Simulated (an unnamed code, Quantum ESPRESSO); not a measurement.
# 1T-PdTe2, layer by layer, part 5 of 8

Aim: screening, gap and ionisation potential of 1T-PdTe2 against the number of layers.

Quantum ESPRESSO 7.5; plane-wave DFT, vdW-DF-cx, GBRV ultrasoft pseudopotentials made under PBE; geometry by the unnamed code with PAW datasets.

So far. Step 7 (Band structure, 1 layer: no field): Along this path the valence top lies at Γ and the conduction bottom between Γ and M. Step 10 (Ground state, 2 layers: no field): By band count these two levels touch or overlap: there is no gap, and they are no band edges.

### Step 12. Self-consistent run, 2 layers: field 0.1 V/Å

n2.f1.in

```
&control
  prefix = 'n2.f1'
  outdir = './out'
  pseudo_dir = './pseudo'
  calculation = 'scf'
  tprnfor = .true.
  tefield = .true.
  dipfield = .true.
/
&system
  ibrav = 0
  nat = 6
  ntyp = 2
  ecutwfc = 40
  ecutrho = 200
  input_dft = 'vdw-df-cx'
  occupations = 'smearing'
  smearing = 'fd'
  degauss = 0.004
  edir = 3
  emaxpos = 0.97
  eopreg = 0.04
  eamp = 0.00194469
  nbnd = 32
/
&electrons
  conv_thr = 1e-09
  mixing_beta = 0.4
  electron_maxstep = 120
  mixing_mode = 'plain'
  startingpot = 'file'
/
ATOMIC_SPECIES
  Te  127.6000  te_pbe_v1.uspp.F.UPF
  Pd  106.4200  pd_pbe_v1.4.uspp.F.UPF
CELL_PARAMETERS angstrom
  4.02245114932128 0.00000000000000 -0.00000000000000
  -2.01122557466064 3.48354488079414 0.00000000000000
  -0.00000000000000 -0.00000000000000 25.38199593340000
ATOMIC_POSITIONS crystal
  Te  0.666666666667 0.333333333333 0.346503696577
  Pd  0.000000000000 -0.000000000000 0.401271775827
  Te  0.333333333333 0.666666666667 0.454543185478
  Te  0.666666666667 0.333333333333 0.545456808882
  Pd  -0.000000000000 0.000000000000 0.598728224006
  Te  0.333333333333 0.666666666667 0.653496309229
K_POINTS automatic
  6 6 1 0 0 0
```

Run with:

```console
cp -r out/n2.f0.save out/n2.f1.save
OMP_NUM_THREADS=1 mpirun -n 4 pw.x -nk 2 -in n2.f1.in > n2.f1.out
```

What it wrote:

```text
[banner, memory and clock lines left out]
Program PWSCF v.7.5 starts
[...]
number of electrons       =        56.00
     number of Kohn-Sham states=           32
     kinetic-energy cutoff     =      40.0000  Ry
     charge density cutoff     =     200.0000  Ry
[...]
number of k points=    20  Fermi-Dirac smearing, width (Ry)=  0.0040
[...]
Dense  grid:   114587 G-vectors     FFT dimensions: (  36,  36, 216)
[...]
The initial density is read from file :
[...]
negative rho (up, down):  1.694E-01 0.000E+00
[...]
Starting wfcs are   40 randomized atomic wfcs
[...]
negative rho (up, down):  1.694E-01 0.000E+00
[...]
estimated scf accuracy    <       0.40245872 Ry
[...]
negative rho (up, down):  1.692E-01 0.000E+00
[...]
estimated scf accuracy    <     257.77197847 Ry
[...]
negative rho (up, down):  1.693E-01 0.000E+00
[...]
estimated scf accuracy    <       0.26167763 Ry
[...]
negative rho (up, down):  1.693E-01 0.000E+00
[...]
estimated scf accuracy    <       0.01702157 Ry
[...]
negative rho (up, down):  1.693E-01 0.000E+00
[...]
estimated scf accuracy    <       0.00877792 Ry
[...]
negative rho (up, down):  1.693E-01 0.000E+00
[...]
estimated scf accuracy    <       0.00668224 Ry
[...]
negative rho (up, down):  1.693E-01 0.000E+00
[...]
estimated scf accuracy    <       0.00372585 Ry
[...]
negative rho (up, down):  1.693E-01 0.000E+00
[...]
estimated scf accuracy    <       0.00312849 Ry
[...]
negative rho (up, down):  1.693E-01 0.000E+00
[...]
estimated scf accuracy    <       0.00194334 Ry
[...]
negative rho (up, down):  1.693E-01 0.000E+00
[...]
estimated scf accuracy    <       0.00139003 Ry
[...]
negative rho (up, down):  1.693E-01 0.000E+00
[...]
estimated scf accuracy    <       0.00014628 Ry
[...]
negative rho (up, down):  1.694E-01 0.000E+00
[...]
estimated scf accuracy    <       0.00000161 Ry
[...]
negative rho (up, down):  1.694E-01 0.000E+00
[...]
estimated scf accuracy    <       0.00000040 Ry
[...]
negative rho (up, down):  1.694E-01 0.000E+00
[...]
estimated scf accuracy    <       0.00000017 Ry
[...]
negative rho (up, down):  1.694E-01 0.000E+00
[...]
estimated scf accuracy    <       0.00000018 Ry
[...]
negative rho (up, down):  1.694E-01 0.000E+00
[...]
estimated scf accuracy    <       0.00000003 Ry
[...]
negative rho (up, down):  1.694E-01 0.000E+00
[...]
estimated scf accuracy    <          4.3E-09 Ry
[...]
negative rho (up, down):  1.694E-01 0.000E+00
[...]
estimated scf accuracy    <          1.3E-09 Ry
[...]
negative rho (up, down):  1.694E-01 0.000E+00
[...]
Computed dipole along edir(3) :
        Dipole                0.1548 Ry au,          0.3934 Debye
        Dipole field          0.0008 Ry au,
        E field amplitude [Ha a.u.]:  1.9447E-03
        Potential amp.        0.1045 Ry
        Total length         46.0464 bohr
[...]
the Fermi energy is     1.2873 ev
!    total energy              =    -503.25214846 Ry
     estimated scf accuracy    <          4.7E-10 Ry
     smearing contrib. (-TS)   =      -0.00129723 Ry
     internal energy E=F+TS    =    -503.25085124 Ry
[...]
one-electron contribution =   -2721.08110323 Ry
     hartree contribution      =    1373.24939195 Ry
     xc contribution           =    -120.21121611 Ry
     ewald contribution        =     964.79255272 Ry
     electric field correction =      -0.00047657 Ry
     convergence has been achieved in  19 iterations
     negative rho (up, down):  1.694E-01 0.000E+00
[...]
Total force =     0.004114     Total SCF correction =     0.000090
[...]
```

Read from the output:

* free energy: -6847.0943 eV
* energy at zero smearing: -6847.0855 eV
* Fermi energy: 1.287 eV
* dipole along the normal: 0.08190 e·Å
* valence top, on the run's zero: 2.155 eV
* conduction bottom, on the run's zero: 1.311 eV

By band count these two levels touch or overlap: there is no gap, and they are no band edges.

### Step 13. Potential by pp.x, 2 layers

n2.f1.pot.in

```
&inputpp
  prefix = 'n2.f1'
  outdir = './out'
  filplot = 'n2.f1.pot.dat'
  plot_num = 11
/
```

Run with:

```console
OMP_NUM_THREADS=1 mpirun -n 4 pp.x -in n2.f1.pot.in > n2.f1.pot.out
```

This step gave:

| Item | Value |
| --- | --- |
| slope of the potential above | 0.1001 eV/Å |
| upper vacuum line continued to the top atoms, over the Fermi level | 4.668 eV |
| slope of the potential below | 0.09986 eV/Å |
| lower vacuum line continued to the bottom atoms, over the Fermi level | 4.946 eV |

The slope in the vacuum is 0.100 eV/Å for an applied 0.10 V/Å, as it should be.

### Step 14. Band structure, 2 layers: no field

n2.f0.bands.in is the input of step 12 with these lines changed:

```diff
@@ -1,7 +1,6 @@
 &control
-  prefix = 'n2.f1'
+  prefix = 'n2.f0.bands'
   outdir = './out'
   pseudo_dir = './pseudo'
-  calculation = 'scf'
-  tprnfor = .true.
+  calculation = 'bands'
   tefield = .true.
@@ -22,3 +21,3 @@
   eopreg = 0.04
-  eamp = 0.00194469
+  eamp = 0.0
   nbnd = 32
@@ -26,7 +25,6 @@
 &electrons
-  conv_thr = 1e-09
+  conv_thr = 1e-07
   mixing_beta = 0.4
   electron_maxstep = 120
-  mixing_mode = 'plain'
-  startingpot = 'file'
+  mixing_mode = 'local-TF'
 /
@@ -46,3 +44,7 @@
   Te  0.333333333333 0.666666666667 0.653496309229
-K_POINTS automatic
-  6 6 1 0 0 0
+K_POINTS crystal_b
+4
+  0.0000000000 0.0000000000 0.0000000000 12
+  0.5000000000 0.0000000000 0.0000000000 12
+  0.3333333333 0.3333333333 0.0000000000 12
+  0.0000000000 0.0000000000 0.0000000000 1
```

Run with:

```console
cp -r out/n2.f0.save out/n2.f0.bands.save
cp out/n2.f0.xml out/n2.f0.bands.xml
OMP_NUM_THREADS=1 mpirun -n 4 pw.x -nk 4 -in n2.f0.bands.in > n2.f0.bands.out
```

What it wrote:

```text
[banner, memory and clock lines left out]
Program PWSCF v.7.5 starts

          URL

     Presently no symmetry can be used with electric field

     IMPORTANT: XC functional enforced from input :
     Exchange-correlation= VDW-DF-CX
                           (   1   4  27   0   1   0   0)
     Any further DFT definition will be discarded
     Please, verify this is what you really want

     Atomic positions and unit cell read from directory:
     ./out/n2.f0.bands.save/

     G-vector sticks info

     bravais-lattice index     =            0
     lattice parameter (alat)  =       7.6013  a.u.
     unit-cell volume          =    2400.1289 (a.u.)^3
     number of atoms/cell      =            6
     number of atomic types    =            2
     number of electrons       =        56.00
     number of Kohn-Sham states=           32
     kinetic-energy cutoff     =      40.0000  Ry
     charge density cutoff     =     200.0000  Ry
     Exchange-correlation= VDW-DF-CX
                           (   1   4  27   0   1   0   0)

     celldm(1)=   7.601331  celldm(2)=   0.000000  celldm(3)=   0.000000
     celldm(4)=   0.000000  celldm(5)=   0.000000  celldm(6)=   0.000000

     crystal axes: (cart. coord. in units of alat)
               a(1) = (   1.000000   0.000000  -0.000000 )
               a(2) = (  -0.500000   0.866025   0.000000 )
               a(3) = (  -0.000000  -0.000000   6.310082 )

     reciprocal axes: (cart. coord. in units 2 pi/alat)
               b(1) = (  1.000000  0.577350  0.000000 )
               b(2) = (  0.000000  1.154701  0.000000 )
               b(3) = (  0.000000  0.000000  0.158477 )

     PseudoPot. # 1 for Te read from file:
     ./pseudo/te_pbe_v1.uspp.F.UPF
     Pseudo is Ultrasoft + core correction, Zval =  6.0
     Generated by new atomic code, or converted to UPF format
     Using radial grid of  891 points,  5 beta functions with:
                l(1) =   0
                l(2) =   0
                l(3) =   1
                l(4) =   1
                l(5) =   2
     Q(r) pseudized with  6 coefficients,  rinner =    1.800   1.800   1.800
                                                       1.800   1.800

     PseudoPot. # 2 for Pd read from file:
     ./pseudo/pd_pbe_v1.4.uspp.F.UPF
     Pseudo is Ultrasoft + core correction, Zval = 16.0
     Generated by new atomic code, or converted to UPF format
     Using radial grid of  887 points,  6 beta functions with:
                l(1) =   0
                l(2) =   0
                l(3) =   1
                l(4) =   1
                l(5) =   2
                l(6) =   2
     Q(r) pseudized with  8 coefficients,  rinner =    1.130   1.130   1.130
                                                       1.130   1.130

     atomic species   valence    mass     pseudopotential
     Te                6.00   127.60000     Te( 1.00)
     Pd               16.00   106.42000     Pd( 1.00)

     No symmetry found

   Cartesian axes

     site n.     atom                  positions (alat units)
         1        Te     tau(   1) = (   0.5000000   0.2886751   2.1864667  )
         2        Pd     tau(   2) = (   0.0000000   0.0000000   2.5320577  )
         3        Te     tau(   3) = (  -0.0000000   0.5773503   2.8682047  )
         4        Te     tau(   4) = (   0.5000000   0.2886751   3.4418771  )
         5        Pd     tau(   5) = (  -0.0000000   0.0000000   3.7780241  )
         6        Te     tau(   6) = (  -0.0000000   0.5773503   4.1236152  )

     number of k points=    37  Fermi-Dirac smearing, width (Ry)=  0.0040
                       cart. coord. in units 2pi/alat
        k(    1) = (   0.0000000   0.0000000   0.0000000), wk =   0.0540541
        k(    2) = (   0.0416667   0.0240563   0.0000000), wk =   0.0540541
        k(    3) = (   0.0833333   0.0481125   0.0000000), wk =   0.0540541
        k(    4) = (   0.1250000   0.0721688   0.0000000), wk =   0.0540541
        k(    5) = (   0.1666667   0.0962250   0.0000000), wk =   0.0540541
        k(    6) = (   0.2083333   0.1202813   0.0000000), wk =   0.0540541
        k(    7) = (   0.2500000   0.1443376   0.0000000), wk =   0.0540541
        k(    8) = (   0.2916667   0.1683938   0.0000000), wk =   0.0540541
        k(    9) = (   0.3333333   0.1924501   0.0000000), wk =   0.0540541
        k(   10) = (   0.3750000   0.2165064   0.0000000), wk =   0.0540541
        k(   11) = (   0.4166667   0.2405626   0.0000000), wk =   0.0540541
        k(   12) = (   0.4583333   0.2646189   0.0000000), wk =   0.0540541
        k(   13) = (   0.5000000   0.2886751   0.0000000), wk =   0.0540541
        k(   14) = (   0.4861111   0.3127314   0.0000000), wk =   0.0540541
        k(   15) = (   0.4722222   0.3367877   0.0000000), wk =   0.0540541
        k(   16) = (   0.4583333   0.3608439   0.0000000), wk =   0.0540541
        k(   17) = (   0.4444444   0.3849002   0.0000000), wk =   0.0540541
        k(   18) = (   0.4305556   0.4089564   0.0000000), wk =   0.0540541
        k(   19) = (   0.4166667   0.4330127   0.0000000), wk =   0.0540541
        k(   20) = (   0.4027778   0.4570690   0.0000000), wk =   0.0540541
        k(   21) = (   0.3888889   0.4811252   0.0000000), wk =   0.0540541
        k(   22) = (   0.3750000   0.5051815   0.0000000), wk =   0.0540541
        k(   23) = (   0.3611111   0.5292377   0.0000000), wk =   0.0540541
        k(   24) = (   0.3472222   0.5532940   0.0000000), wk =   0.0540541
        k(   25) = (   0.3333333   0.5773503   0.0000000), wk =   0.0540541
        k(   26) = (   0.3055556   0.5292377   0.0000000), wk =   0.0540541
        k(   27) = (   0.2777778   0.4811252   0.0000000), wk =   0.0540541
        k(   28) = (   0.2500000   0.4330127   0.0000000), wk =   0.0540541
        k(   29) = (   0.2222222   0.3849002   0.0000000), wk =   0.0540541
        k(   30) = (   0.1944444   0.3367877   0.0000000), wk =   0.0540541
        k(   31) = (   0.1666667   0.2886751   0.0000000), wk =   0.0540541
        k(   32) = (   0.1388889   0.2405626   0.0000000), wk =   0.0540541
        k(   33) = (   0.1111111   0.1924501   0.0000000), wk =   0.0540541
        k(   34) = (   0.0833333   0.1443376   0.0000000), wk =   0.0540541
        k(   35) = (   0.0555556   0.0962250   0.0000000), wk =   0.0540541
        k(   36) = (   0.0277778   0.0481125   0.0000000), wk =   0.0540541
        k(   37) = (   0.0000000   0.0000000   0.0000000), wk =   0.0540541

     Dense  grid:   114587 G-vectors     FFT dimensions: (  36,  36, 216)

     Smooth grid:    82141 G-vectors     FFT dimensions: (  32,  32, 200)

     The potential is recalculated from file :
     ./out/n2.f0.bands.save/charge-density

[...]
-1.1916  -0.9443  -0.5176   0.3161   1.6729   2.1634   2.5660   3.1016

          k = 0.4444 0.3849 0.0000 ( 10260 PWs)   bands (ev):

   -49.6922 -49.6920 -49.6896 -49.6894 -49.6241 -49.6239 -10.5624  -9.9986
    -9.7560  -9.7446  -4.7421  -4.6108  -3.8150  -3.3776  -3.2898  -2.7618
    -2.6961  -2.2656  -2.2518  -1.9360  -1.8875  -1.8321  -1.8035  -1.5846
    -1.2443  -0.8754  -0.4692   0.2325   1.6350   2.2268   2.3928   3.1002

          k = 0.4306 0.4090 0.0000 ( 10260 PWs)   bands (ev):

   -49.6921 -49.6919 -49.6898 -49.6896 -49.6241 -49.6239 -10.5315 -10.0040
    -9.7426  -9.7314  -4.6844  -4.5770  -3.8584  -3.4214  -3.2315  -2.7497
    -2.7081  -2.4259  -2.3316  -2.0214  -1.8815  -1.8641  -1.8374  -1.4749
    -1.2539  -0.8401  -0.4271   0.1128   1.6154   2.1738   2.3037   3.1217

          k = 0.4167 0.4330 0.0000 ( 10252 PWs)   bands (ev):

   -49.6920 -49.6918 -49.6900 -49.6897 -49.6241 -49.6239 -10.4946 -10.0124
    -9.7277  -9.7167  -4.6163  -4.5372  -3.9016  -3.4617  -3.2008  -2.7611
    -2.7491  -2.5211  -2.3990  -2.1488  -1.8883  -1.8876  -1.8294  -1.3584
    -1.2361  -0.8393  -0.3916  -0.0223   1.5976   1.9431   2.3968   3.1427

          k = 0.4028 0.4571 0.0000 ( 10258 PWs)   bands (ev):

   -49.6919 -49.6917 -49.6902 -49.6899 -49.6241 -49.6239 -10.4523 -10.0248
    -9.7123  -9.7016  -4.5395  -4.4926  -3.9468  -3.4959  -3.2299  -2.8204
    -2.7741  -2.5427  -2.4574  -2.2550  -1.9051  -1.9036  -1.8141  -1.2418
    -1.2005  -0.8751  -0.3653  -0.1481   1.5696   1.7234   2.5025   3.1522

          k = 0.3889 0.4811 0.0000 ( 10228 PWs)   bands (ev):

   -49.6918 -49.6916 -49.6904 -49.6901 -49.6241 -49.6239 -10.4052 -10.0423
    -9.6972  -9.6872  -4.4572  -4.4445  -3.9971  -3.5215  -3.3114  -2.9386
    -2.7395  -2.5354  -2.4887  -2.3260  -1.9266  -1.9187  -1.8008  -1.1838
    -1.0990  -0.9432  -0.3538  -0.2479   1.5279   1.5330   2.6134   3.1463

          k = 0.3750 0.5052 0.0000 ( 10224 PWs)   bands (ev):

   -49.6917 -49.6914 -49.6906 -49.6904 -49.6241 -49.6238 -10.3542 -10.0662
    -9.6836  -9.6745  -4.3945  -4.3746  -4.0549  -3.5362  -3.3981  -3.0870
    -2.6709  -2.5178  -2.4989  -2.3717  -1.9510  -1.9334  -1.7967  -1.1548
    -1.0256  -0.9686  -0.3644  -0.3211   1.3877   1.4745   2.7217   3.1244

          k = 0.3611 0.5292 0.0000 ( 10208 PWs)   bands (ev):

   -49.6915 -49.6913 -49.6908 -49.6906 -49.6241 -49.6238 -10.3002 -10.0976
    -9.6722  -9.6650  -4.3442  -4.3000  -4.1187  -3.5372  -3.4622  -3.2312
    -2.5973  -2.5034  -2.4928  -2.4008  -1.9775  -1.9465  -1.8065  -1.1349
    -1.0950  -0.8356  -0.4022  -0.3778   1.2995   1.4146   2.8217   3.0875

          k = 0.3472 0.5533 0.0000 ( 10204 PWs)   bands (ev):

   -49.6913 -49.6911 -49.6910 -49.6908 -49.6241 -49.6238 -10.2444 -10.1380
    -9.6640  -9.6597  -4.2962  -4.2455  -4.1817  -3.5232  -3.4978  -3.3448
    -2.5442  -2.5104  -2.4577  -2.4182  -2.0032  -1.9558  -1.8257  -1.1316
    -1.1263  -0.7083  -0.4600  -0.4283   1.2721   1.3541   2.9088   3.0381

          k = 0.3333 0.5774 0.0000 ( 10182 PWs)   bands (ev):

   -49.6912 -49.6911 -49.6910 -49.6909 -49.6241 -49.6238 -10.1884 -10.1883
    -9.6595  -9.6595  -4.2642  -4.2232  -4.2232  -3.5086  -3.5085  -3.3941
    -2.5211  -2.5210  -2.4299  -2.4299  -2.0161  -1.9594  -1.8367  -1.1322
    -1.1322  -0.6364  -0.4787  -0.4786   1.2991   1.2992   2.9796   2.9796

          k = 0.3056 0.5292 0.0000 ( 10238 PWs)   bands (ev):

   -49.6915 -49.6912 -49.6908 -49.6906 -49.6241 -49.6238 -10.3216 -10.0849
    -9.6740  -9.6628  -4.3138  -4.2661  -4.1525  -3.5248  -3.4837  -3.2560
    -2.5464  -2.5381  -2.4808  -2.4551  -1.9670  -1.9423  -1.7648  -1.2050
    -1.0663  -0.7413  -0.5744  -0.2459   1.2263   1.4635   2.8539   3.0606

          k = 0.2778 0.4811 0.0000 ( 10226 PWs)   bands (ev):

   -49.6916 -49.6914 -49.6905 -49.6902 -49.6241 -49.6239 -10.4980 -10.0253
    -9.6878  -9.6833  -4.3224  -4.3200  -4.0542  -3.5013  -3.4399  -3.0378
    -2.6523  -2.5739  -2.5318  -2.4758  -1.8930  -1.8895  -1.5747  -1.3440
    -0.9890  -0.7813  -0.5999   0.0212   1.2222   1.6820   2.7612   3.0427

          k = 0.2500 0.4330 0.0000 ( 10230 PWs)   bands (ev):

   -49.6916 -49.6914 -49.6901 -49.6899 -49.6241 -49.6239 -10.7098 -10.0647
    -9.7202  -9.6528  -4.3109  -4.3083  -3.8987  -3.4671  -3.4121  -2.9022
    -2.7637  -2.6119  -2.5664  -2.4229  -1.8276  -1.8039  -1.4538  -1.3782
    -0.9049  -0.7118  -0.4869   0.2671   1.2921   1.8537   2.7708   2.9129

          k = 0.2222 0.3849 0.0000 ( 10232 PWs)   bands (ev):

   -49.6915 -49.6912 -49.6898 -49.6895 -49.6242 -49.6240 -10.9433 -10.1939
    -9.7717  -9.5753  -4.3196  -4.2094  -3.6623  -3.4565  -3.4086  -2.8934
    -2.8732  -2.6434  -2.5754  -2.3208  -1.7912  -1.7078  -1.4317  -1.2005
    -0.7182  -0.5322  -0.2882   0.4741   1.4294   1.9368   2.6810   2.9080

          k = 0.1944 0.3368 0.0000 ( 10254 PWs)   bands (ev):

   -49.6911 -49.6909 -49.6895 -49.6892 -49.6243 -49.6241 -11.1832 -10.3676
    -9.8350  -9.4904  -4.3350  -4.0531  -3.4783  -3.4603  -3.3545  -2.9888
    -2.9264  -2.6370  -2.5524  -2.2884  -1.7518  -1.6539  -1.1957  -1.0009
    -0.4510  -0.2609  -0.0504   0.6401   1.6127   1.9904   2.3892   3.0935

          k = 0.1667 0.2887 0.0000 ( 10279 PWs)   bands (ev):

   -49.6907 -49.6905 -49.6892 -49.6890 -49.6244 -49.6242 -11.4153 -10.5564
    -9.9060  -9.4136  -4.3392  -3.9036  -3.5066  -3.4998  -3.2653  -2.9382
    -2.9301  -2.5933  -2.4968  -2.3189  -1.6604  -1.5937  -0.8235  -0.7878
    -0.1557   0.0233   0.2243   0.8085   1.7382   2.0740   2.1653   3.2348

          k = 0.1389 0.2406 0.0000 ( 10279 PWs)   bands (ev):

   -49.6902 -49.6899 -49.6889 -49.6887 -49.6245 -49.6243 -11.6279 -10.7411
    -9.9793  -9.3500  -4.3267  -3.8283  -3.5697  -3.5236  -3.3926  -2.9010
    -2.6842  -2.5333  -2.4145  -2.3461  -1.5006  -1.4838  -0.5654  -0.3877
     0.0979   0.2119   0.5673   1.0565   1.5701   2.2080   2.2687   3.2772

          k = 0.1111 0.1925 0.0000 ( 10291 PWs)   bands (ev):

   -49.6896 -49.6894 -49.6888 -49.6885 -49.6246 -49.6244 -11.8122 -10.9077
   -10.0492  -9.3008  -4.3056  -3.8100  -3.6440  -3.5533  -3.5193  -2.8863
    -2.4903  -2.4462  -2.3243  -2.3211  -1.3050  -1.2935  -0.3001   0.0240
     0.2568   0.3481   0.9099   1.3602   1.4192   2.4015   2.4828   3.2003

          k = 0.0833 0.1443 0.0000 ( 10271 PWs)   bands (ev):

   -49.6892 -49.6889 -49.6886 -49.6884 -49.6247 -49.6245 -11.9615 -11.0463
   -10.1101  -9.2652  -4.2926  -3.7998  -3.6995  -3.6124  -3.5976  -2.9455
    -2.3577  -2.3357  -2.2667  -2.2504  -1.1467  -1.0164   0.0316   0.1979
     0.3111   0.6813   0.9522   1.6408   1.7117   2.6308   2.6665   3.0231

          k = 0.0556 0.0962 0.0000 ( 10287 PWs)   bands (ev):

   -49.6888 -49.6885 -49.6885 -49.6883 -49.6248 -49.6245 -12.0712 -11.1498
   -10.1573  -9.2417  -4.2977  -3.7811  -3.7244  -3.6689  -3.6404  -3.0295
    -2.2663  -2.2507  -2.2162  -2.2019  -1.0594  -0.7212   0.2306   0.3059
     0.3993   0.9770   1.0317   1.9193   2.1592   2.6324   2.8090   2.9754

          k = 0.0278 0.0481 0.0000 ( 10323 PWs)   bands (ev):

   -49.6885 -49.6884 -49.6883 -49.6882 -49.6248 -49.6246 -12.1381 -11.2136
   -10.1872  -9.2285  -4.3118  -3.7588  -3.7397  -3.6843  -3.6709  -3.0972
    -2.2102  -2.2043  -2.1815  -2.1761  -1.0248  -0.5267   0.1698   0.4928
     0.5755   1.1380   1.2106   2.1704   2.4257   2.4340   2.9834   3.0847

          k = 0.0000 0.0000 0.0000 ( 10351 PWs)   bands (ev):

   -49.6884 -49.6884 -49.6882 -49.6882 -49.6248 -49.6246 -12.1607 -11.2352
   -10.1974  -9.2242  -4.3187  -3.7479  -3.7479  -3.6826  -3.6826  -3.1232
    -2.1907  -2.1907  -2.1683  -2.1683  -1.0170  -0.4688   0.1404   0.6194
     0.6194   1.2446   1.2446   2.1411   2.4861   2.4861   3.1054   3.1054

     XML data file, pseudopotentials, collected wavefunctions

Note: The following floating-point exceptions are signalling: IEEE_UNDERFLOW_FLAG
Note: The following floating-point exceptions are signalling: IEEE_UNDERFLOW_FLAG
Note: The following floating-point exceptions are signalling: IEEE_UNDERFLOW_FLAG
Note: The following floating-point exceptions are signalling: IEEE_UNDERFLOW_FLAG
[key lines of the parts left out:]
Dipole field         -0.0000 Ry au,
```

Read from the output:

- dipole along the normal: 0 e·Å
- valence top, on the run's zero: 2.177 eV
- conduction bottom, on the run's zero: 1.222 eV

(Part 5 of 8 ends here.)

[Logs are printed without paths, hosts, clocks, repeated set-up lines and the standing remarks that a program may print on its own settings, such as how far it seeks lower states.]

[Hosts, paths, dates, database ids (printed as entryN), source tags and the programs' standing remarks are cut or masked in the printed files.]

[Maps of the electrostatic potential energy from the unnamed code leave out the sawtooth potential of an applied field or a dipole correction, so their vacuum need not be flat; planar profiles and work functions include it.]
